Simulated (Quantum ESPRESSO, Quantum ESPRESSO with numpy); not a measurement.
# Carriers in GaAs (4H polytype, cell built by hand), part 2 of 2

Aim: where do the bands of GaAs (4H polytype, cell built by hand) have their extrema, how heavy are electrons and holes, and what Seebeck coefficient follows?

Quantum ESPRESSO 7.5; DFT PBEsol, scalar-relativistic, plane waves, GBRV ultrasoft pseudopotentials.

So far. Step 6 (Bands along a path): On this path the gap is direct, 0.45 eV, with the valence top at Γ and the conduction bottom at Γ. Step 7 (Effective masses): The refined gap is 0.452 eV, within a few meV of the value on the ground-state mesh.

### 8. Boltzmann transport at constant relaxation time (continued)

Rigid bands, constant relaxation time; rows that the mesh does not resolve are left out; y agrees with x. Transport, by row, the first 40 of 43 rows:

```csv
T (K),"doping (cm^-3, + holes)",mu - E_VBM (eV),S x (uV/K),S z (uV/K),sigma/tau x (1/(Ω m s)),sigma/tau z (1/(Ω m s)),kappa_e/tau x (W/(m K s)),kappa_e/tau z (W/(m K s)),S² sigma/tau x (W/(m K² s)),S² sigma/tau z (W/(m K² s)),"R_H, B along z (cm³/C)",Lorenz number (1e-8 V²/K²),conductivity mass (m_e),minority/majority carriers,mean S with tau ~ 1/DOS (uV/K)
300,-1.00e21,1.235,-36.2,-40.1,1.20e20,8.73e19,8.69e14,5.86e14,1.58e11,1.41e11,-0.00605,2.36,0.258,5.30e-23,-14.8
300,-3.00e20,1.093,-56.4,-85.1,4.88e19,2.50e19,3.69e14,1.93e14,1.55e11,1.81e11,-0.0217,2.53,0.207,4.40e-20,14.1
300,-1.00e20,0.9947,-55.2,-74.1,2.29e19,8.53e18,1.91e14,8.13e13,6.95e10,4.69e10,-0.0648,2.85,0.156,5.80e-18,45.1
300,-3.00e19,0.8475,-35.8,-36.9,9.61e18,3.51e18,7.37e13,2.72e13,1.23e10,4.77e9,-0.21,2.56,0.112,5.70e-15,18.8
300,1.00e17,0.1471,690.6,706.6,4.92e15,3.73e15,2.69e10,2.16e10,2.35e9,1.86e9,92.6,1.85,0.623,2.40e-5,625.5
300,1.00e18,0.0872,492.8,508.6,4.92e16,3.74e16,2.54e11,2.08e11,1.20e10,9.68e9,9.28,1.76,0.622,2.40e-7,465.9
300,3.00e18,0.0581,398.3,414,1.48e17,1.13e17,7.68e11,6.27e11,2.35e10,1.93e10,3.08,1.76,0.621,2.60e-8,371.8
300,1.00e19,0.0243,295.3,310.7,4.96e17,3.82e17,2.62e12,2.14e12,4.33e10,3.69e10,0.918,1.79,0.615,2.10e-9,269
300,3.00e19,-0.0116,203.4,217.9,1.51e18,1.19e18,8.30e12,6.86e12,6.23e10,5.67e10,0.299,1.86,0.603,1.80e-10,177.3
300,1.00e20,-0.0691,113.4,124,5.06e18,4.35e18,3.12e13,2.66e13,6.51e10,6.69e10,0.0855,2.05,0.584,5.70e-12,85.5
300,3.00e20,-0.162,61.3,59.9,1.43e19,1.34e19,1.01e14,8.70e13,5.38e10,4.82e10,0.0298,2.3,0.604,5.20e-14,24
300,1.00e21,-0.3279,34.8,19.4,4.17e19,2.99e19,2.98e14,2.08e14,5.06e10,1.12e10,0.00985,2.36,0.745,2.60e-17,14.8
600,-1.00e21,1.223,-73.5,-75.6,1.18e20,8.15e19,1.70e15,1.00e15,6.38e11,4.65e11,-0.00603,2.31,0.266,4.00e-12,-13.9
600,-3.00e20,1.068,-102.1,-137.9,4.68e19,2.54e19,7.37e14,3.81e14,4.87e11,4.82e11,-0.0223,2.6,0.213,2.70e-10,43.1
600,-1.00e20,0.954,-106.8,-145.6,2.12e19,8.84e18,3.98e14,2.01e14,2.42e11,1.87e11,-0.0683,3.24,0.165,7.30e-9,47.8
600,-3.00e19,0.8146,-93.2,-98.1,9.00e18,3.43e18,1.71e14,8.01e13,7.81e10,3.30e10,-0.221,3.28,0.118,3.60e-7,13.2
600,-1.00e19,0.6737,-100.8,-86.3,3.93e18,1.67e18,6.28e13,2.77e13,3.99e10,1.24e10,-0.647,2.68,0.0887,1.70e-5,-17.9
600,-1.00e18,0.4656,-229.7,-213.6,5.01e17,2.54e17,6.65e12,3.18e12,2.64e10,1.16e10,-6.32,2.19,0.068,0.0092,-156.1
600,-1.00e17,0.3611,-331,-290.5,9.00e16,4.79e16,3.83e12,2.73e12,9.86e9,4.04e9,-34.6,7.59,-,0.41,-306.9
600,1.00e17,0.3146,-229.5,-118.4,4.48e16,2.60e16,6.20e12,4.48e12,2.36e9,3.65e8,-57.5,24.3,-,0.42,-379.7
600,1.00e18,0.2225,443.3,496.2,5.58e16,4.49e16,5.24e12,2.92e12,1.10e10,1.11e10,0.362,14.3,0.547,0.012,-407.1
600,3.00e18,0.1657,465.2,477.2,1.49e17,1.25e17,3.38e12,2.11e12,3.23e10,2.84e10,2.58,3.5,0.6,0.0014,-32.8
600,1.00e19,0.1016,377.3,383.1,4.90e17,4.14e17,6.01e12,4.33e12,6.97e10,6.07e10,0.881,1.96,0.607,1.20e-4,266.7
600,3.00e19,0.0395,285.9,290,1.46e18,1.25e18,1.69e13,1.25e13,1.20e11,1.05e11,0.296,1.85,0.607,1.20e-5,232.9
600,1.00e20,-0.041,190.2,189.7,4.83e18,4.22e18,5.85e13,4.29e13,1.75e11,1.52e11,0.0887,1.92,0.609,7.50e-7,140.4
600,3.00e20,-0.1438,119.6,106.9,1.38e19,1.21e19,1.82e14,1.31e14,1.97e11,1.38e11,0.0306,2.08,0.639,3.40e-8,64
600,1.00e21,-0.3198,68,40.5,4.12e19,2.84e19,5.61e14,3.60e14,1.90e11,4.66e10,0.00976,2.23,0.763,3.40e-10,27.8
900,-1.00e21,1.201,-106.2,-106.9,1.15e20,7.55e19,2.42e15,1.34e15,1.30e12,8.62e11,-0.00601,2.25,0.277,2.60e-8,1.9
900,-3.00e20,1.03,-143,-174.5,4.41e19,2.46e19,1.09e15,5.36e14,9.02e11,7.50e11,-0.0229,2.67,0.225,7.90e-7,50.6
900,-1.00e20,0.8982,-157.7,-200.7,1.92e19,8.88e18,5.85e14,2.98e14,4.77e11,3.58e11,-0.0728,3.45,0.179,1.30e-5,34.8
900,-3.00e19,0.7537,-158.7,-181.3,7.90e18,3.32e18,2.66e14,1.44e14,1.99e11,1.09e11,-0.242,3.92,0.133,2.80e-4,-9.1
900,-1.00e19,0.6213,-176.5,-174.7,3.38e18,1.47e18,1.06e14,5.74e13,1.05e11,4.49e10,-0.702,3.64,0.103,0.0046,-58.2
900,-3.00e18,0.4992,-225.2,-208.2,1.26e18,5.87e17,4.38e13,2.53e13,6.42e10,2.54e10,-2.11,4.02,-,0.069,-127.1
900,-1.00e18,0.4303,-247.1,-208.8,6.52e17,3.17e17,3.75e13,2.47e13,3.98e10,1.38e10,-4.1,6.83,-,0.35,-181.8
900,-1.00e17,0.3916,-229.8,-163.1,4.50e17,2.29e17,4.27e13,2.92e13,2.38e10,6.10e9,-5.63,11.3,-,0.9,-218.1
900,1.00e17,0.383,-219.5,-144.3,4.16e17,2.15e17,4.46e13,3.05e13,2.01e10,4.48e9,-5.95,12.7,-,0.9,-226.6
900,1.00e18,0.3468,-137.9,-24.1,3.16e17,1.78e17,5.40e13,3.55e13,6.01e9,1.03e8,-6.64,19.7,-,0.37,-261.3
900,3.00e18,0.2896,113.7,233.1,2.74e17,1.86e17,6.07e13,3.42e13,3.54e9,1.01e10,-3.76,23.6,-,0.087,-305
900,1.00e19,0.2011,362.3,382.7,5.11e17,4.13e17,3.89e13,1.98e13,6.71e10,6.04e10,0.327,7.55,0.595,0.0092,-259.2
900,3.00e19,0.1126,334.8,327.2,1.41e18,1.17e18,3.52e13,2.06e13,1.58e11,1.26e11,0.278,2.53,0.635,0.001,43
```

Mean of the diagonal. Table of Seebeck coefficient by p-type doping:

```csv
p-type doping (cm^-3),300 K (μV/K),600 K (μV/K),900 K (μV/K)
1.0e17,696,-192,-194
1.0e18,498,461,-100
3.0e18,404,469,154
1.0e19,300,379,369
3.0e19,208,287,332
1.0e20,117,190,240
3.0e20,60.9,115,158
1.0e21,29.7,58.8,87.2
```

Table of density of states by energy, zero at the valence-band maximum; read off at these points:

```csv
energy (eV),density of states (states/eV/cell)
-1.5,5.66
-1.4,5.10
-1.3,4.51
-1.2,4.41
-1.1,3.51
-1.0,3.02
-0.9,2.41
-0.8,2.05
-0.7,1.82
-0.6,1.54
-0.5,1.52
-0.4,1.14
-0.3,0.974
-0.2,0.64
-0.1,0.345
0.0,0.075
0.1,0
0.2,0
0.3,0
0.4,0
0.5,0.004
0.6,0.00700
0.7,0.0100
0.8,0.024
0.9,0.053
1.0,0.151
1.1,0.625
1.2,0.991
1.3,1.34
1.4,2.33
1.5,2.46
1.6,2.83
1.7,3.06
1.8,3.91
1.9,4.11
```

The hot, lightly doped rows show conduction by both carriers. Its onset is set by the gap, which a semilocal level does not get right.

Settings: bands on 18×18×4 points, 757 star functions (5 a point), sums on 108×108×28; no shift of the gap.

The thermal density-of-states mass of electrons, 0.055 mₑ, differs from 0.028 mₑ from the curvature and the valley count: the sum on the mesh is rough for so light a band.

### 9. What came out

| Property | Result |
| --- | --- |
| gap | 0.452 eV, direct |
| valence-band maximum | Γ |
| conduction-band minimum | Γ |
| electron masses (mₑ) | 0.0281, 0.0281, 0.029 |
| hole masses along [100], from the top branch down (mₑ) | 0.919, 0.0274, 0.483 |
| hole masses along [001], from the top branch down (mₑ) | 0.807, 0.807, 0.0269 |
| Seebeck coefficient at 300 K, p-type 1e19 cm⁻³ (x, y, z) | 295, 295, 311 µV/K |

**Reading.** GaAs (4H polytype, cell built by hand) has a direct gap of 0.45 eV at this level, from Γ to Γ, with conductivity masses of 0.028 mₑ (from the curvature) for electrons and 0.62 mₑ (thermal average) for holes. The conduction valley is nearly isotropic. It turns non-parabolic quickly (2 per eV), so the mass rises with filling. The valence top is 2-fold degenerate, so holes have several branches whose masses depend on direction. At 1e20 cm⁻³ and 300 K the power factor over τ is about equal for electrons and holes. At low doping and high temperature, carriers excited across this gap cut the Seebeck coefficient and raise the Lorenz number. In a two-band k·p picture mₑ/m* = 1 + E_P/E_g, which gives a Kane energy of 15 eV: the mass scales with the gap, so a level that opens the gap makes the electrons heavier. Between 1e17 and 1e18 cm⁻³ the Seebeck coefficient of holes falls by 198 µV/K, the (k/e) ln 10 = 198 µV/K a decade of a non-degenerate gas. The Lorenz number goes from 1.85 there (1.86 for one parabolic band at constant τ) to 2.36 at 1e21 cm⁻³, near the degenerate limit of 2.44, in 1e-8 V²/K². Semilocal functionals usually give gaps that are too small, and light masses that are too light along with them. Spin–orbit coupling is left out, which can shift and split bands of the heavier elements. The cell was built by hand with ideal stacking and relaxed free-standing, without a substrate.

Wall times in the study that this comes from, which may hold more runs than are used here (Quantum ESPRESSO's pw.x, PBEsol, GaAs, 8 atoms, cutoff 45 Ry), all on 4 MPI ranks of Arm Neoverse V2, shared host:

| run | k-mesh | dense mesh | runs | wall time |
| --- | --- | --- | --- | --- |
| SCF | 6×6×2 | – | 1 | 43 s |
| cell relaxation | 9×9×4 | – | 1 | 13 min |
| SCF | 9×9×4 | – | 1 | 2.1 min |
| states at fixed density | 18×18×4 | 18×18×4 | 1 | 3.4 min |
| bands at fixed density | – | – | 2 | 2.5 to 4.9 min each |

Each time is that of one step. Some steps read the files of earlier runs, which need not all be listed here.

[Launcher and loader lines and one remark on files are left out of these logs.]

[Logs are printed without paths, hosts, clocks, repeated set-up lines and the standing remarks that a program may print on its own settings, such as how far it seeks lower states.]

[Hosts, paths, dates, database ids (printed as entryN), source tags and the programs' standing remarks are cut or masked in the printed files.]
